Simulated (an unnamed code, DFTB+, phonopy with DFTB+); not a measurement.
# BeC2 (I4/mmm): cheap methods against DFT phonons, part 2 of 4

Aim: how near do cheap force models come to DFT for the phonons of BeC2 (I4/mmm)?

unnamed code; DFT PBE, scalar-relativistic, plane waves, PAW (first level; the others are named where they enter).

So far. Step 2 (A probe with smearing): No gap opens on this mesh, so smearing is kept; the start stands at 483 GPa.

The structure was built from a prototype and need not be the compound's stable phase.

### 6. Reference phonons by linear response

Linear response needs no supercell and no finite shift, so it serves as the reference. The response to a field is asked too, for the Born charges and infrared strengths. Its interpolated bands hold the LO-TO term, so only solved modes are compared with the displaced cells.

input.yaml

```yaml
crystal:
  lattice:
    - [-1.9491028414, 1.9491028414, 2.3109644898]
    - [1.9491028414, -1.9491028414, 2.3109644898]
    - [1.9491028414, 1.9491028414, -2.3109644898]
  atoms:
    - { symbol: Be, position: [0.0, 0.0, 0.0] }
    - { symbol: C, position: [0.6347028379, 0.6347028379, 0.0] }
    - { symbol: C, position: [0.3652971621, 0.3652971621, 0.0] }
kpoints:
  mp_grid: { grid: [9, 9, 9] }
hamiltonian:
  xc: pbe
scf:
  occupations: { method: fixed }
output:
  eigenvalues: true
phonons:
  method: dfpt
  dielectric: true
  rigid_motions: translations
  qmesh: [3, 3, 3]
  temperatures: { t_max: 1000, t_step: 50 }
  qpath:
    path:
      - [[0.0, 0.0, 0.0], [0.0, 0.0, 0.5], [0.25, 0.25, 0.25], [0.0, 0.5, 0.0], [0.0, 0.0, 0.0], [0.5, 0.5, -0.5], [0.42783735, 0.57216265, -0.42783735]]
      - [[-0.42783735, 0.42783735, 0.42783735], [0.0, 0.0, 0.0]]
      - [[0.0, 0.0, 0.5], [-0.3556747, 0.3556747, 0.5]]
      - [[0.5, 0.5, -0.3556747], [0.5, 0.5, -0.5]]
    npoints: 12
```

Launch:

```
> dft run input.yaml --threads 2 --pin off --max-ram 5120MiB --backend cpu --events-out ev --progress --plain --runs-dir out
```

Numbers of over 12 decimals in the logs are rounded to 6 here.

Output:

```text
Warning: phonons: the dynamical matrix that this run interpolates holds no multipole term above the dipole-dipole one, and a site of this crystal is no centre of inversion, so its interpolated transverse optical and acoustic branches and sound speeds can stay off near Gamma, and the density of states and the thermodynamics with them. What a run solves at a wave vector of phonons.qpoints, Gamma apart, where the deck admits one, is free of this, and under fd what a larger phonons.supercell samples
[...]
Crystal: 3 atoms, lattice volume = 35.117 Å³
Basis set: ecut = 420 eV, 659 PW (Γ), exchange–correlation on 50×50×50 points (8 copies of the dense FFT grid, shifted against one another)
Bands: 9, of which v1, the nominal top of the filled ones, is band 5 counted from 1 (4 counted from 0)
Symmetry: 16 space group operations
k-points: 205 of 729 (irreducible under 2 space group operations, time reversal used)
[...]
SCF iter   1: F=—  HF=-592.181105 eV  |F-HF|=—  |Δ(HF+E_count)|=         —  Δρ=3.68e-3  dr2=3.47e-3  ethr=1.77e-3  ⟨swp⟩=5.0  Hψ=11817  notcnv=0  defer=368
[...]
SCF iter   8: F=-592.184882 eV  HF=-592.184882 eV  |F-HF|=2.27e-13  |Δ(HF+E_count)|=  1.34e-11  Δρ=5.85e-8  dr2=5.57e-13  ethr=1.00e-12  ⟨swp⟩=7.1  Hψ=10474  notcnv=0
SCF 1 converged in 8 iterations: F = -592.184882 eV  dr2 = 5.57e-13
[...]
NSCF: frozen V_eff on 8 k-points
DFPT response loops at Γ: preconditioner auto → none (the input reference at scf.mixing.eps_inf says where Resta's filter doesn't serve); β = 0.50; Broyden in place of MSR1
── the response to a field inside a basis, on 10×10×10 k-points: an SCF that follows is theirs, and a resumed run solves both again ──
Bands: 6, of which v1, the nominal top of the filled ones, is band 5 counted from 1 (4 counted from 0)
k-points: 99 of 1000
[...]
Eigensolver: Dense (99 Hₖ)
SCF iter   1: F=—  HF=-592.187135 eV  |F-HF|=—  |Δ(HF+E_count)|=         —  Δρ=3.27e-4  dr2=5.83e-6  ethr=1.00e-1
[...]
SCF iter   4: F=-592.187144 eV  HF=-592.187144 eV  |F-HF|=9.62e-10  |Δ(HF+E_count)|=   6.93e-8  Δρ=3.23e-6  dr2=1.13e-9  ethr=1.59e-9
SCF 1 converged in 4 iterations: F = -592.187144 eV  dr2 = 1.13e-9
[...]
SCF converged after 8 iterations
Free energy (F): -592.184882 eV
[...]
Internal energy: -592.184882 eV  (E = F + TS)
E sigma→0 (E₀):  -592.184882 eV
Fermi energy:    2.427710 eV
[...]
--- Band table (eV; the first three rows and the last of 205) ---
[...]
--- Phonons (Γ-DFPT): 4 representative perturbations + reference, on 205 of 729 k-points (Σ response iterations 12) ---
  k mesh reduced under 2 symmetry operations, with k and −k counted as one. Each operation leaves every solved perturbation unchanged. A smaller set is not considered because the run solves the response to a homogeneous field
  ASR residual: 4.226e-5 → 0.000e0 eV/Å²; symmetrization residual: 3.694e-7 eV/Å²
  ASR residual per site (eV/Å²): 1.36e-5 4.23e-5 4.23e-5
  Γ frequencies (cm⁻¹): -317.54 -317.54 0.00 0.00 0.00 407.46 407.46 1111.72 2005.03
  ε∞ (high-frequency dielectric tensor):
        5.013740    -0.000000     0.000000
       -0.000000     5.013740     0.000000
        0.000000     0.000000     6.128449
  softest optical mode at Γ: -317.54 cm⁻¹; the repairs (sum rule, projections) moved no ω² at Γ by more than (1.03 cm⁻¹)²
  Born effective charges Z* (e; rows j = field, columns β = displacement):
    site 0:
         2.42335    0.00000    0.00000
         0.00000    2.42335    0.00000
         0.00000   -0.00000    2.25282
    site 1:
        -1.21168   -0.00000   -0.00000
         0.00000   -1.21168   -0.00000
         0.00000   -0.00000   -1.12641
    site 2:
        -1.21168    0.00000    0.00000
        -0.00000   -1.21168   -0.00000
        -0.00000    0.00000   -1.12641
  Z* charge neutrality: 5.189e-4 e pre-enforcement
  solved inside a basis spanned on kpoints, on 10×10×10 k-points, its susceptibility summed on 14×14×14: ε∞ is read to err by 1.8e-2, Z* by 9.0e-3 e (field_mesh: kpoints solves on kpoints); Z* is corrected for what the basis lacks
  optical modes at Γ without the LO–TO term, one row a degenerate level:
      ω (cm⁻¹)  modes    IR ((D/Å)²/amu)
       -317.54      2            41.3476
        407.46      2             0.0000
       1111.72      1            17.8665
       2005.03      1             0.0000
  optical modes at Γ + LO–TO along q̂ = [1.0000, 0.0000, 0.0000]:
      ω (cm⁻¹)  modes    IR ((D/Å)²/amu)
       -317.54      1            20.6738
        386.79      1            20.6738
        407.46      2             0.0000
       1111.72      1            17.8665
       2005.03      1             0.0000
  optical modes at Γ + LO–TO along q̂ = [0.0000, 1.0000, 0.0000]:
      ω (cm⁻¹)  modes    IR ((D/Å)²/amu)
       -317.54      1            20.6738
        386.79      1            20.6738
        407.46      2             0.0000
       1111.72      1            17.8665
       2005.03      1             0.0000
  optical modes at Γ + LO–TO along q̂ = [0.0000, 0.0000, 1.0000]:
      ω (cm⁻¹)  modes    IR ((D/Å)²/amu)
       -317.54      2            41.3476
        407.46      2             0.0000
       1188.69      1            17.8665
       2005.03      1             0.0000
--- Phonons (arbitrary-q DFPT): 6 irreducible q on the 3×3×3 mesh ---
  q = [0.0000, 0.0000, 0.0000] (star 1, of the zone-centre solve; hermiticity 3.90e-9, symmetrization 2.26e-9): -317.54 -317.54 -0.00 -0.00 0.00 407.46 407.46 1111.72 2005.03
  q = [0.0000, 0.0000, 0.3333] (star 4, 4 solved perturbations in 1260 linear systems a pass and spin channel, the states on 405 of 729 k-point pairs; hermiticity 4.64e-9, symmetrization 5.84e-16): -332.07 -164.44 96.08 113.41 364.56 374.82 412.37 1109.55 2014.59
  q = [0.0000, 0.3333, 0.0000] (star 8, 6 solved perturbations on 405 of 729 k-point pairs; hermiticity 9.31e-9, symmetrization 1.96e-13): -235.96 106.50 144.78 180.63 403.09 414.22 494.88 1010.69 2033.27
[...]
sum rule: each row above includes the acoustic sum rule's correction from the zone centre's row sums; it moved no ω² by more than (0.98 cm⁻¹)²
  mesh force constants: q→R imaginary residual 1.29e-16; ASR residual 4.226e-5 → 0.000e0 eV/Å²; symmetrization residual 2.842e-14 eV/Å²
  interpolated dispersion: 113 rows × 9 modes
  density of states and harmonic sums: on the 21×21×24 q-mesh, interpolated from the force constants of a 3×3×3 supercell (with the dipole–dipole term)
  largest difference from the sums on the solved wave vectors: F 4.09e-3 eV, S 8.79e-6 and C_V 4.28e-6 eV/K
  zero-point energy: 0.291639 eV/cell   skipped modes (ω ≤ 0): 4779, of them read as no rigid motion or as one in doubt: 4776 (1.809e0 modes/cell left out, lowest -350.61 cm⁻¹)   left out of the sums: 2.01e-1 of the cell's modes: C_V's classical limit lies that fraction below 3 k_B per atom; for a crystal, a wire or a layer, F and S can be off by more, and a phonons.interpolated_qmesh denser along its periods is the remedy for the sampling
```

Elapsed: 2.4 min, on 2 threads of Intel Xeon Platinum 8259CL at 2.50GHz (Skylake/Cascade Lake), shared host; peak memory 0.93 GiB.

Numbers from this step:

- gap on the k-mesh: 2.924 eV
- sum-rule residual before enforcement: 4.23e-5 eV/Å²
- miss of the charge sum rule: 5.19e-4 e
- estimated error of the dielectric tensor: 0.01768
- estimated error of the Born charges: 0.009017 e
- lowest frequency on the path: -350.6 cm⁻¹
- share of modes beyond 3i cm⁻¹ on the dense interpolated mesh: 0.2008
- highest optical zone-centre mode (no LO-TO term): 2005 cm⁻¹
- lowest optical zone-centre mode: -317.5 cm⁻¹
- mean high-frequency dielectric constant: 5.385
- largest Born charge in size (third of the trace): 2.367 e
- highest mode moved by the LO-TO term: 1189 cm⁻¹
- lowest mode on the q mesh (acoustic ones at the zone centre apart): -332.1 cm⁻¹

Frequencies (cm⁻¹) at each irreducible wavevector; negative means imaginary. Frequencies by wavevector:

```tsv
q (fractions)	star	mode 1	mode 2	mode 3	mode 4	mode 5	mode 6	mode 7	mode 8	mode 9
0 0 0	1	-317.5	-317.5	0	0	0	407.5	407.5	1112	2005
0 0 0.3333	4	-332.1	-164.4	96.08	113.4	364.6	374.8	412.4	1110	2015
0 0.3333 0	8	-236	106.5	144.8	180.6	403.1	414.2	494.9	1011	2033
0 0.3333 0.3333	8	-264.8	-188.3	153.3	268.4	409.1	409.8	508	985.4	2038
0.3333 0.3333 -0.3333	2	-268.8	-268.8	253.7	253.7	400.3	400.3	523.6	973.8	2043
0.3333 -0.3333 0.3333	4	-216.6	-118.7	160.4	283.9	333.9	379.2	380.3	1107	2024
```

No LO-TO term; unit eigenvectors of the mass-weighted matrix. Modes at Γ, with each element's share of the kinetic energy (negative means imaginary):

```tsv
mode	frequency (cm⁻¹)	Be %	C %
1	-317.5	73	27
2	-317.5	73	27
3	0.0	27	73
4	0.0	27	73
5	0.0	27	73
6	407.5	0	100
7	407.5	0	100
8	1111.7	73	27
9	2005.0	0	100
```

Displacements in mode 2 (-317.5 cm⁻¹), the largest set to 1:
```
Be1  0.00  1.00  0.00
C2   0.00 -0.38  0.00
C3   0.00 -0.38  0.00
```

Displacements in mode 9 (2005.0 cm⁻¹), the largest set to 1:
```
Be1  0.00  0.00  0.00
C2   0.00  0.00  1.00
C3   0.00  0.00 -1.00
```

Transverse modes; imaginary modes left out. Lines of the infrared spectrum (strongest = 100):

```tsv
position (cm⁻¹)	label	IR intensity ((D/Å)²/amu), degenerate modes summed, relative
408	Eg	0.0
1112	A2u	100
2005	A1g	0.0
```

The lowest mode on the 3×3×3 mesh, acoustic ones at Γ apart, is imaginary, 332i cm⁻¹.

### 7. Relaxing the atoms, DFTB+ GFN1-xTB

The cell is kept, and the atoms are brought to rest at this level, so that the force constants belong to its own geometry. Extended tight binding keeps a minimal basis and fitted matrix elements, to save cost against DFT; its parameters were fitted to molecules.

This step: GFN1-xTB tight binding, periodic (DFTB+ 25.1).

relax.py

```python
import os
import numpy as np
from ase.io import read, write
from ase.units import Rydberg
from ase.calculators.dftb import Dftb
from ase.constraints import FixSymmetry
from ase.optimize import BFGS

def calculator(label):
    return Dftb(label=label, directory=label, kpts={'size': (8, 8, 8), 'gamma': True}, Hamiltonian_='xTB', Hamiltonian_Method='GFN1-xTB', Hamiltonian_SCCTolerance=1e-8, Hamiltonian_MaxSCCIterations=200, Hamiltonian_Filling='Fermi { Temperature [K] = 300 }', Hamiltonian_Mixer='Broyden { MixingParameter = 0.1 }')

atoms = read('POSCAR')
atoms.set_constraint(FixSymmetry(atoms))
atoms.calc = calculator('relax')
opt = BFGS(atoms, trajectory='relax.traj')
if not opt.run(fmax=0.002, steps=60):
    raise RuntimeError('relaxation not converged')
print('cell', atoms.cell.cellpar().round(4), 'volume per atom', round(atoms.get_volume() / len(atoms), 4))
atoms.set_constraint()
if not os.environ.get('OMPI_COMM_WORLD_RANK', '0').strip('0'):
    write('POSCAR_relaxed', atoms, format='vasp', direct=True, parallel=False)
```

POSCAR

```
Be C 
 1.0000000000000000
    -1.9491028413886977    1.9491028413886977    2.3109644898461097
     1.9491028413886977   -1.9491028413886977    2.3109644898461097
     1.9491028413886977    1.9491028413886977   -2.3109644898461097
 Be  C  
   1   2
Direct
  0.0000000000000000  0.0000000000000000  0.0000000000000000
  0.6347028379255272  0.6347028379255271  0.0000000000000000
  0.3652971620744725  0.3652971620744725 -0.0000000000000000
```

Launch:

```
> OMP_NUM_THREADS=2 python relax.py
```

Output:

```text
[clock times left out]
Step          Energy          fmax
BFGS:    0     -134.122640        1.186377
BFGS:    1     -134.107626        2.184443
BFGS:    2     -134.130248        0.076079
BFGS:    3     -134.130278        0.004661
BFGS:    4     -134.130278        0.000011
cell [  3.597    3.597    3.597  114.3785 114.3785 100.0481] volume per atom 11.7058
```

Relaxation path:

```tsv
step	energy less that of the first step (eV)	largest force (eV/Å)
1	0.0000	1.1864
2	0.0150	2.1844
3	-0.0076	0.0761
4	-0.0076	0.0047
5	-0.0076	0.0000
```

Final coordinates:

```xyz
3
Lattice="-1.9491 1.9491 2.3110 1.9491 -1.9491 2.3110 1.9491 1.9491 -2.3110" Properties=species:S:1:pos:R:3 pbc="T T T"
Be    0.0000    0.0000    0.0000
C     0.0000    0.0000    2.9272
C     0.0000    0.0000    1.6947
```

The free energy falls by 2.5 meV an atom, and the optimiser's largest gradient ends at 1.1e-5 eV/Å.

### 8. Displaced cells, DFTB+ GFN1-xTB

Moving one atom of a 3×3×3 supercell by 0.01 Å and reading all forces gives a row of force constants; symmetry keeps the number of cells small.

forces.py

```python
import os
import numpy as np
from ase.io import read, write
from ase.units import Rydberg
from ase.calculators.dftb import Dftb
from glob import glob

def calculator(label):
    return Dftb(label=label, directory=label, kpts={'size': (3, 3, 3), 'gamma': True}, Hamiltonian_='xTB', Hamiltonian_Method='GFN1-xTB', Hamiltonian_SCCTolerance=1e-8, Hamiltonian_MaxSCCIterations=200, Hamiltonian_Filling='Fermi { Temperature [K] = 300 }', Hamiltonian_Mixer='Broyden { MixingParameter = 0.1 }')

forces = []
for name in sorted(glob('POSCAR-*')):
    atoms = read(name, format='vasp')
    atoms.calc = calculator(name.replace('POSCAR', 'disp'))
    forces.append(atoms.get_forces())
    print(name, 'energy', round(atoms.get_potential_energy(), 6), 'eV  largest force', round(float(abs(forces[-1]).max()), 5), 'eV/A', flush=True)
np.save('forces.npy', np.array(forces))
```

POSCAR

```
Be C 
 1.0000000000000000
    -1.9491027999999995    1.9491027999999986    2.3109644999999985
     1.9491027999999995   -1.9491027999999984    2.3109644999999985
     1.9491027999999995    1.9491027999999984   -2.3109644999999985
 Be  C  
   1   2
Direct
  0.0000000000000000  0.0000000000000000  0.0000000000000000
  0.6333270999999999  0.6333271000000000 -0.0000000000000000
  0.3666729000000000  0.3666729000000000  0.0000000000000000
```

displace.py

```python
import phonopy
from phonopy.interface.calculator import read_crystal_structure, write_supercells_with_displacements
cell, info = read_crystal_structure('POSCAR', interface_mode='vasp')
ph = phonopy.Phonopy(cell, supercell_matrix=[3, 3, 3], primitive_matrix='P')
ph.generate_displacements(distance=0.01)
write_supercells_with_displacements('vasp', ph.supercell, ph.supercells_with_displacements)
ph.save('phonopy_disp.yaml')
print(len(ph.supercells_with_displacements), 'displaced supercells of', len(ph.supercell), 'atoms')
```

Launch:

```
> python displace.py
> OMP_NUM_THREADS=2 python forces.py
```

Output:

```text
POSCAR-001 energy -3621.517088 eV  largest force 0.1585 eV/A
POSCAR-002 energy -3621.515332 eV  largest force 0.65319 eV/A
POSCAR-003 energy -3621.51531 eV  largest force 0.67088 eV/A
```

The largest force components lie between 0.16 and 0.67 eV/Å.

[end of part 2 of 4]

[Host names and launcher messages were left out of these logs when they were recorded.]

[Logs are printed without paths, hosts, clocks, repeated set-up lines and the standing remarks that a program may print on its own settings, such as how far it seeks lower states.]

[Hosts, paths, dates, database ids (printed as entryN), source tags and the programs' standing remarks are cut or masked in the printed files.]
